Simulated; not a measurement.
# PtSe2/PtSe2 (1T bilayer): band edges against the vacuum level

Wanted: ionisation potential and electron affinity of PtSe2/PtSe2 (1T bilayer) from density functionals and G0W0.

Program: an electronic-structure code. Level of theory: density functionals and G0W0, plane waves, PAW, Coulomb interaction cut off across the vacuum. Results are calculated unless marked as measured.

### Step 1. The starting structure

The cell holds 6 atoms: 2 Pt and 4 Se. Cell: a = 3.710 Å, b = 3.710 Å, c = 40.900 Å, α = 90.0°, β = 90.0°, γ = 120.0°. Regions: layer 1 (PtSe2), 3 atoms (1 Pt and 2 Se); layer 2 (PtSe2), 3 atoms (1 Pt and 2 Se). Vacuum lies along c.

The structure was relaxed with PBE-D3(BJ). The runs that relaxed it are not among those shown. Spin-orbit coupling is left out unless a step names it. The default PAW set here is soft_2. Its files were made with PBE. The Coulomb interaction is cut off across the vacuum.

### Step 2. PBE, 6×6×1 mesh

Levels along a band path, at the cheap level, show where the edges lie and whether the meshes to come will hold them.

This step: DFT, PBE, plane waves, PAW.

The input, input.yaml:

```yaml
crystal:
  lattice:
    - [3.7099653742, 0.0, 0.0]
    - [-1.8549826871, 3.2129242612, 0.0]
    - [0.0, 0.0, 40.9]
  atoms:
    - { symbol: Pt, position: [0.0, 0.0, 0.4243874778] }
    - { symbol: Se, position: [0.3333333333, 0.6666666667, 0.4566293747] }
    - { symbol: Se, position: [0.6666666667, 0.3333333333, 0.3920469516] }
    - { symbol: Pt, position: [0.6666666667, 0.3333333333, 0.5756125222] }
    - { symbol: Se, position: [0.0, 0.0, 0.6079530484] }
    - { symbol: Se, position: [0.3333333333, 0.6666666667, 0.5433706253] }
  periodic: [true, true, false]
kpoints:
  mp_grid: { grid: [6, 6, 1] }
  band_path:
    path:
      - [0, 0, 0]
      - [0.5, 0, 0]
      - [0.3333333333333, 0.3333333333333, 0]
      - [0, 0, 0]
    npoints: 10
hamiltonian:
  xc: pbe
scf:
  occupations: { method: fermi_dirac, width: 0.02 }
  n_extra_bands: 6
output:
  eigenvalues: true
  write_density: true
  write_potential: true
  elf: true
  volumetric_format: npy
```

Started as:

```sh
dft run input.yaml --threads 8 --pin off --max-ram 17510MiB --backend cpu --events-out ev --progress --plain --runs-dir out
```

Numbers of over 12 decimals in the logs are rounded to 6 here.

The program printed:

```text
scf.n_extra_bands = 6 over 50 filled bands (N_el = 100.0): the run solves 56 bands
Engine: dft, aarch64-unknown-linux-gnu
Pseudopotentials: kind: paw
Pseudopotential: Pt, paw, valence charge 18, recommended cutoff 420 eV (normal), Pt.paw
Pseudopotential: Se, paw, valence charge 16, recommended cutoff 420 eV (normal), Se.paw
Functional definition: PBE
  parameter kappa = 0.804
  parameter beta = 0.066725
  exchange = pbe_x(kappa = kappa, mu = beta*pi^2/3)
  correlation = pbe_c(beta = beta)
Crystal: 6 atoms, lattice volume = 487.521 Å³
Basis set: ecut = 420 eV, 9557 PW (Γ)
Bands: 56, of which v1, the nominal top of the filled ones, is band 50 counted from 1 (49 counted from 0)
Symmetry: 12 space group operations
Space group: P-3m1 (ITA 164), of the structure as read, at distance tolerance 7.9e-5 Å
k-points: 7 of 36
Non-local potential: Pt, projectors of the file, l = 0: 3, l = 1: 2, l = 2: 2, l = 3: 1
Non-local potential: Se, projectors of the file, l = 0: 2, l = 1: 2, l = 2: 3, l = 3: 1
PAW form: soft (Blöchl's): semilocal exchange-correlation on the pseudo side does not see the compensation charge
PAW one-centre angular grid: Pt, 590 points (default); XC on 64 Gauss nodes
PAW one-centre angular grid: Se, 590 points (default); XC on 64 Gauss nodes
Initial density: superposition of atomic densities (neutral atoms: chi_scale 0, normalization atom), corrected by the library's trained network
Initial wavefunctions: pseudopotential atomic-orbital guess
Functional: x = pbe(κ = 0.804, μ = 0.219515), c = pbe(β = 0.066725)
SCF iter   1: F=—  HF=-46924.672219 eV  |F-HF|=—  |Δ(HF+E_count)|=         —  Δρ=1.59e-3  dr2=4.21e-2  ethr=1.77e-3  ⟨swp⟩=12.3  Hψ=2062  notcnv=0
preconditioner: auto → Resta (q_TF=auto, 2.095 Å⁻¹)  ε∞=3.0  [insulator: Δε(μ)=1.205 eV  Ē_g=7.962 eV  σ=0.020 eV  W_gap=1.00  n_scr=80 (ndim 8)  ℏωp=11.2 eV  f_vac=0.709  D(μ)=0.00/eV (n_scr^D=0)  ε∞_Penn≈3.0  vacuum switching on, ρ_ref=4.6e-3 e/Å³]
SCF iter   2: F=—  HF=-46924.662746 eV  |F-HF|=—  |Δ(HF+E_count)|=   9.47e-3  Δρ=1.48e-3  dr2=7.15e-2  ethr=4.21e-5  ⟨swp⟩=4.0  Hψ=1013  notcnv=0  defer=14
SCF iter   3: F=—  HF=-46924.657463 eV  |F-HF|=—  |Δ(HF+E_count)|=   5.28e-3  Δρ=5.15e-4  dr2=3.87e-3  ethr=4.21e-5  ⟨swp⟩=2.7  Hψ=515  notcnv=0  defer=14
SCF iter   4: F=—  HF=-46924.657775 eV  |F-HF|=—  |Δ(HF+E_count)|=   3.12e-4  Δρ=4.16e-4  dr2=1.32e-3  ethr=3.87e-6  ⟨swp⟩=3.0  Hψ=660  notcnv=0  defer=14
SCF iter   5: F=—  HF=-46924.657654 eV  |F-HF|=—  |Δ(HF+E_count)|=   1.21e-4  Δρ=7.48e-5  dr2=2.77e-5  ethr=1.32e-6  ⟨swp⟩=3.0  Hψ=572  notcnv=0  defer=14
SCF iter   6: F=—  HF=-46924.657926 eV  |F-HF|=—  |Δ(HF+E_count)|=   2.72e-4  Δρ=3.03e-5  dr2=5.34e-6  ethr=2.77e-8  ⟨swp⟩=3.0  Hψ=849  notcnv=0  defer=14
SCF iter   7: F=—  HF=-46924.657934 eV  |F-HF|=—  |Δ(HF+E_count)|=   7.78e-6  Δρ=9.74e-6  dr2=8.39e-7  ethr=5.34e-9  ⟨swp⟩=3.0  Hψ=686  notcnv=0  defer=14
SCF iter   8: F=-46924.657935 eV  HF=-46924.657935 eV  |F-HF|=1.37e-7  |Δ(HF+E_count)|=   1.08e-6  Δρ=3.26e-6  dr2=4.31e-8  ethr=1.00e-10  ⟨swp⟩=12.6  Hψ=1755  notcnv=0
SCF 1 converged in 8 iterations: F = -46924.657935 eV  dr2 = 4.31e-8
[...]
NSCF: frozen V_eff on 31 k-points
WARN: The output density's exchange-correlation potential varies sharply where the density is thin. Do not read a vacuum level from v_tot or v_xc, or from such a field of the output density. On a cell that repeats whose density bears no net charge and no dipole along the vacuum's axis use v_es (v_loc + v_h of the components); under efield.dipole_correction with no amplitude use v_es + v_field, which holds any externa [...]
SCF converged after 8 iterations
Free energy (F): -46924.657935 eV
Harris-Foulkes:  -46924.657935 eV  (|F-HF|=1.37e-7)
Internal energy: -46924.657935 eV  (E = F + TS)
E sigma→0 (E₀):  -46924.657935 eV
Fermi energy:    -4.734807 eV
--- Per-component energies (eV) ---
  E_band       = -3695.743613
  E_kinetic    = 1747.304597
  E_local      = -504120.400277  (includes V_loc(G=0)·N_el)
  E_nonlocal   = -1981.854395
  E_hartree    = 250681.393921
  E_xc         = -939.956895
  E_vxc        = -997.764343  (∫ρ·V_xc dr)
  E_paw        = -26555.343682  (= ΣΔE_a)
  E_vpaw       = 294.175700  (= ΣTr[D̂ρ^β])
  E_aug_tail   = -0.001967  (compensation charges beyond the density's cutoff)
  E_ewald      = 234244.200763
  E_smearing   = -0.000000  (= −TS)
  E_closure    = -0.000000  (closes the sum)
  Σ components = -46924.657935   (vs F -46924.657935, Δ=0.00e0)
--- Band table (eV; the first three rows and the last of 7) ---
  k-point 0: bands = [... 46 lower, -5.7248, -5.7248, -5.6526, -5.6526, -2.7693, -2.7693, -2.6558, -2.6558, ... 2 higher]
  k-point 1: bands = [... 46 lower, -5.8771, -5.7883, -5.7209, -5.3333, -4.1333, -3.9048, -3.0917, -2.9753, ... 2 higher]
  k-point 2: bands = [... 46 lower, -6.5460, -6.4921, -6.4707, -6.0700, -4.0864, -3.5731, -3.1548, -3.0170, ... 2 higher]
  k-point 6: bands = [... 46 lower, -6.8711, -6.6570, -6.6570, -6.4404, -4.0784, -3.9093, -3.9093, -3.6641, ... 2 higher]
```

Run time: 4.1 s. Hardware: 8 threads of Arm Neoverse V2, shared host; peak memory 1.5 GiB.

This step gave:

* filled bands: 50
* gap: 0.8392 eV
* valence top at: k = (0.100, 0.100, 0.000)
* conduction bottom at: k = (0.250, 0.000, 0.000)
* least direct gap: 1.024 eV
* cell height: 40.9 Å
* thickness between outer atoms: 8.831 Å
* ionisation potential (top face): 5.305 eV
* electron affinity (top face): 4.465 eV

The gap is indirect, with the least direct gap 0.18 eV higher.

The planar mean of the electrostatic potential energy by height above the sheet's middle:

```csv
height above the sheet's middle (Å),planar mean of the electrostatic potential energy (eV)
-9,-2.2e-4
-8,-0.00187
-7,-0.0264
-6,-0.432
-5,-6.43
-4,-10.6
-3,-17.9
-2,-9.43
-1,-4.73
0,-0.572
1,-4.73
2,-9.43
3,-17.9
4,-10.6
5,-6.43
6,-0.432
7,-0.0264
8,-0.00187
9,-2.2e-4
```

### Step 3. HSE06, 6×6×1 mesh

The screened hybrid is the usual rung above semilocal functionals: a quarter of exact exchange, cut off beyond a few ångström.

This step: DFT, HSE06, plane waves, PAW.

input.yaml: that of step 2 with these lines changed.

```diff
@@ -17,11 +17,13 @@
     path:
-      - [0, 0, 0]
-      - [0.5, 0, 0]
-      - [0.3333333333333, 0.3333333333333, 0]
-      - [0, 0, 0]
-    npoints: 10
+      - [0.0, 0.0, 0.0]
+      - [0.5, 0.0, 0.0]
+      - [0.3333333333, 0.3333333333, 0.0]
+      - [0.1, 0.1, 0.0]
+      - [0.25, 0.0, 0.0]
+      - [0.2, 0.0, 0.0]
+    npoints: 1
 hamiltonian:
-  xc: pbe
+  xc: hse06
 scf:
-  occupations: { method: fermi_dirac, width: 0.02 }
+  occupations: { method: fixed }
   n_extra_bands: 6
```

The program printed:

```text
[...]
davidson cushion auto → on  (no smearing: the cushion is to keep the highest requested band from converging to the state above it; pin scf.eigensolver.cushion to override)
Crystal: 6 atoms, lattice volume = 487.521 Å³
Basis set: ecut = 420 eV, 9557 PW (Γ)
Bands: 56, of which v1, the nominal top of the filled ones, is band 50 counted from 1 (49 counted from 0)
[... 1 set-up line left out ...]
[...]
k-points: 7 of 36
[...]
SCF iter   1: F=—  HF=-46924.672944 eV  |F-HF|=—  |Δ(HF+E_count)|=         —  Δρ=2.77e-3  dr2=7.28e-2  ethr=1.77e-3  ⟨swp⟩=11.3  Hψ=1726  notcnv=0
[...]
SCF iter   5: F=-46924.666836 eV  HF=-46924.666696 eV  |F-HF|=1.40e-4  |Δ(HF+E_count)|=   2.07e-4  Δρ=1.97e-4  dr2=9.55e-5  ethr=2.54e-6  ⟨swp⟩=3.4  Hψ=895  notcnv=0  defer=4
SCF 1 stopped early in 5 iterations: F = -46924.666836 eV  dr2 = 9.55e-5
[...]
NSCF: frozen V_eff on 6 k-points
[...]
hybrid SCF converged: 2 outer / 11 inner (+5 warm-up), last move |dexx| = 7.12e-6 eV, tail = 2.47e-7 eV
Stability not checked: this state was not tested for a lower state beside it, because the functional holds exact exchange (a hybrid, or Hartree-Fock), whose exchange loop this test does not read (fock_operator; see scf.lower_state_search)
Free energy (F): -46935.140898 eV
Frozen-core exchange: fock
[...]
Internal energy: -46935.140898 eV  (E = F + TS)
E sigma→0 (E₀):  -46935.140898 eV
Fermi energy:    -5.808423 eV
[...]
--- Band table (eV; the first three rows and the last of 7) ---
  k-point 0: bands = [... 46 lower, -6.1854, -6.1854, -6.1077, -6.1077, -2.5829, -2.5829, -2.4588, -2.4588, ... 2 higher]
  k-point 1: bands = [... 46 lower, -6.5307, -6.3462, -6.2724, -5.8084, -4.0495, -3.7924, -2.8989, -2.7710, ... 2 higher]
  k-point 2: bands = [... 46 lower, -7.2587, -7.1970, -7.1409, -6.6922, -3.9639, -3.4300, -2.9507, -2.7976, ... 2 higher]
  k-point 6: bands = [... 46 lower, -7.8744, -7.6088, -7.6088, -7.3245, -3.9170, -3.7455, -3.7455, -3.4859, ... 2 higher]
  the weakly bound empty levels are not read free of the cell's end (exact_exchange)
```

Wall time 2.1 min (8 threads); peak memory 8.8 GiB.

Numbers from this step:

* gap: 1.406 eV
* valence top at: k = (0.100, 0.100, 0.000)
* conduction bottom at: k = (0.250, 0.000, 0.000)
* least direct gap: 1.582 eV
* cell height: 40.9 Å
* thickness between outer atoms: 8.831 Å
* ionisation potential (top face): 5.784 eV
* electron affinity (top face): 4.378 eV
* exact-exchange fraction: 0.25

The gap stands +0.57 eV against PBE.

### Step 4. G0W0@PBE, 340 bands, 6×6×1 mesh

Now the one-shot GW correction: screening in the RPA, then the self-energy of the levels asked for.

This step: G0W0 on PBE, plane waves, PAW.

input.yaml: that of step 3 with these lines changed.

```diff
@@ -15,21 +15,11 @@
   mp_grid: { grid: [6, 6, 1] }
-  band_path:
-    path:
-      - [0.0, 0.0, 0.0]
-      - [0.5, 0.0, 0.0]
-      - [0.3333333333, 0.3333333333, 0.0]
-      - [0.1, 0.1, 0.0]
-      - [0.25, 0.0, 0.0]
-      - [0.2, 0.0, 0.0]
-    npoints: 1
 hamiltonian:
-  xc: hse06
+  xc: pbe
 scf:
   occupations: { method: fixed }
-  n_extra_bands: 6
-output:
-  eigenvalues: true
-  write_density: true
-  write_potential: true
-  elf: true
-  volumetric_format: npy
+gw:
+  n_empty_bands: 290
+  ecut_chi: 41
+  qp_bands: [v2, c2]
+  qp_kpoints: band_edges
+  screening: { model: contour_deformation }
```

The program printed:

```text
[...]
Crystal: 6 atoms, lattice volume = 487.521 Å³
Basis set: ecut = 420 eV, 9557 PW (Γ)
Bands: 60, of which v1, the nominal top of the filled ones, is band 50 counted from 1 (49 counted from 0)
[... 1 set-up line left out ...]
[...]
k-points: 7 of 36
[...]
1    52     -3.9050   -16.2136    -2.4171   -19.3090  0.7231    -3.2027    -3.2267  root
[...]
6    49     -6.6572   -25.2108     3.7420   -21.4471  0.6913    -6.6789    -6.6789  root
     6    50     -6.4406   -24.9028     3.4556   -21.4733  0.7000    -6.4146    -6.4146  root
     6    51     -4.0786   -16.3354    -2.6376   -19.6678  0.7201    -3.3607    -3.3839  root
     6    52     -3.9095   -15.7805    -2.7251   -19.1829  0.7170    -3.2085    -3.2322  root
[key lines of the parts left out:]
SCF converged after 8 iterations
Free energy (F): -46924.657935 eV
Fermi energy:    -5.333511 eV
```

Elapsed: 70 s, on 8 threads; peak memory 4 GiB; 8.9 min of CPU time.

Numbers from this step:

```yaml
bands_summed: 340
plane_waves_in_the_screening_matrix: 253
g0w0_gap_on_the_mesh: 1.771 eV
k_of_the_valence_top: 0, 0.1667, 0
k_of_the_conduction_bottom: 0, 0.1667, 0
starting_gap_on_the_mesh: 1.200 eV
least_direct_g0w0_gap_on_the_computed_points: 1.771 eV
```

The gap on the mesh goes from 1.20 eV to 1.77 eV, a correction of +0.57 eV. Between the two edge states, bare exchange in place of the xc potential would open the gap by 4.60 eV, and correlation takes back 4.03 eV. The start differs from the 0.84 eV found before because this mesh misses an edge.

### Step 5. G0W0@PBE, 769 bands, 6×6×1 mesh

Another rung: the empty bands reach about as high as the screening cutoff, so the two stay in balance.

input.yaml: that of step 4 with these lines changed.

```diff
@@ -19,5 +19,6 @@
   occupations: { method: fixed }
+  convergence: { dr2_threshold: 1.0e-10 }
 gw:
-  n_empty_bands: 290
-  ecut_chi: 41
+  n_empty_bands: 719
+  ecut_chi: 75.0
   qp_bands: [v2, c2]
```

The program printed:

```text
[...]
Crystal: 6 atoms, lattice volume = 487.521 Å³
Basis set: ecut = 420 eV, 9557 PW (Γ)
Bands: 60, of which v1, the nominal top of the filled ones, is band 50 counted from 1 (49 counted from 0)
[... 1 set-up line left out ...]
[...]
k-points: 7 of 36
[...]
2    52     -3.5732   -16.4287    -2.8465   -19.7041  0.7039    -3.1338    -3.1443  root
[...]
6    49     -6.6570   -25.2108     3.4968   -21.4471  0.6866    -6.9277    -6.9240  root
     6    50     -6.4405   -24.9028     3.1973   -21.4733  0.6949    -6.6752    -6.6727  root
     6    51     -4.0785   -16.3355    -2.8852   -19.6678  0.7154    -3.6231    -3.6314  root
     6    52     -3.9094   -15.7806    -2.9758   -19.1830  0.7123    -3.4748    -3.4829  root
[key lines of the parts left out:]
SCF converged after 11 iterations
Free energy (F): -46924.657935 eV
Fermi energy:    -5.333358 eV
```

The job ended after 6.1 min (8 threads; peak memory 11 GiB).

This step gave:

| Item | Value |
| --- | --- |
| bands summed | 769 |
| plane waves in the screening matrix | 747 |
| G0W0 gap on the mesh | 1.833 eV |
| k of the valence top | 0, 0.1667, 0 |
| k of the conduction bottom | 0, 0.1667, 0 |
| starting gap on the mesh | 1.200 eV |
| least direct G0W0 gap on the computed points | 1.833 eV |

Against the run with 6×6×1 mesh, 290 empty bands, screening to 41 eV, the gap moves by +0.06 eV.

### Step 6. Edges on one scale

Energies in eV below the vacuum level of the top face. Times are wall times on 8 threads of Arm Neoverse V2, shared host, good to a factor of about two.

```
              level   mesh  ionisation potential  electron affinity  difference     time
                PBE  6×6×1                  5.30               4.47        0.84    4.1 s
              HSE06  6×6×1                  5.78               4.38        1.41  2.1 min
G0W0@PBE, 340 bands  6×6×1                  5.27               3.49        1.77     70 s
G0W0@PBE, 769 bands  6×6×1                  5.57               3.74        1.83  6.1 min
```

### Step 7. Summary of results

| Item | Value |
| --- | --- |
| PBE | IP 5.30 eV, EA 4.47 eV |
| HSE06 | IP 5.78 eV, EA 4.38 eV |
| G0W0@PBE, 769 bands (short of the band limit) | IP 5.57 eV, EA 3.74 eV |
| estimated G0W0 limit | IP 5.82 eV, EA 3.94 eV |
| known limits | not at the basis limit; coarse mesh for a sheet; no spin polarisation; d states lean on the start; no spin-orbit coupling |

**Reading.** From 340 to 769 bands the ionisation potential grows by +0.31 eV while the gap changes by +0.06 eV. A line in one over the bands estimates limits of 5.82 eV and 3.94 eV. The 6×6×1 mesh misses a band edge: over a band path and the mesh of a run apart the PBE gap is 0.84 eV, so the G0W0 gap over the zone may lie about 0.36 eV below its value on the mesh. Absolute G0W0 levels, the valence edge above all, usually converge more slowly with bands than the gap, and all values hold for this one mesh. The mesh in the plane is coarse for a sheet; gap and any exciton binding can still move on denser ones. The runs have no spin polarisation. For a closed low-spin shell that is the natural state; where a d or f shell is open it is a constraint, and the gap is then not the crystal's own. With d states at the gap, one-shot GW leans hard on its start. The many-body steps are scalar-relativistic: spin-orbit coupling is not in them.

[Paths, hosts, dates, memory and timing lines, banners, echoed tables and standing remarks are left out of the program output.]

[Logs are printed without paths, hosts, clocks, repeated set-up lines and the standing remarks that a program may print on its own settings, such as how far it seeks lower states.]

[Runs of the session that timed out or met a known fault of the program may be left out.]

[Cells called generated may have been cut or substituted from an entry of the Crystallography Open Database or the Materials Project.]

[Hosts, paths, dates, database ids (printed as entryN), source tags and the programs' standing remarks are cut or masked in the printed files.]
